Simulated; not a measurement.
Entries from a set of simulations; values are calculated unless marked as measured.

## Lattice dynamics of SnO2 monolayer (1T)

The cell holds 3 atoms: 1 Sn and 2 O. Cell: a = 3.228 Å, b = 3.228 Å, c = 28.308 Å, α = 90.0°, β = 90.0°, γ = 120.0°. Vacuum lies along c.

| Item | Value |
| --- | --- |
| method | DFT PBE, scalar-relativistic, plane waves, PAW |
| program | unnamed code |
| settings of one run | cutoff 420 eV, 12×12×1 k-mesh, 6×6×1 q-mesh, fixed occupations |
| cost | 2 runs, 14 min in all on 8 threads of Arm Neoverse N1, shared host (the runs of this entry) |
| notes | Values taken over the cell’s volume include its vacuum. The program’s warnings: phonon interpolation lacks quadrupole term and symmetry narrowed by fft grid. In a sheet or slab the interpolated bending branch near Γ is rough, since the rotational sum rule isn’t imposed. Spin-orbit coupling is left out, which can matter for the heavy elements here. The starting cell was built on a prototype and not taken from a measurement. These are harmonic frequencies at zero temperature: anharmonic shifts, linewidths and thermal expansion are left out. |
| space group (within 0.01 Å) | P-3m1 |
| area per atom | 3.01 Å² |
| gap on the k-mesh | 2.61 eV |
| highest optical mode at the zone centre (no LO-TO term) | 524 cm⁻¹ |
| lowest optical zone-centre mode | 380 cm⁻¹ |
| largest Born charge (third of the trace) | 3.27 e |
| lowest mode on the q mesh (acoustic modes at Γ apart) | 27.4 cm⁻¹ |
| highest frequency on the path or at a solved wavevector | 568 cm⁻¹ |
| zero-point energy per atom | 65.5 meV |
| heat capacity at 300 K | 19.2 J/(mol atoms K) |
| vibrational entropy at 300 K | 19.9 J/(mol atoms K) |
| imaginary modes on the 6×6×1 q mesh | none |

The structure is a minimum as far as tested: no mode is imaginary at the 7 irreducible wavevectors of the 6×6×1 mesh, and the softest away from the acoustic zeros lies at 27 cm⁻¹. Without the field, the optical modes at Γ span 380 to 524 cm⁻¹.

[Hosts, paths, dates, database ids (printed as entryN), source tags and the programs' standing remarks are cut or masked in the printed files.]
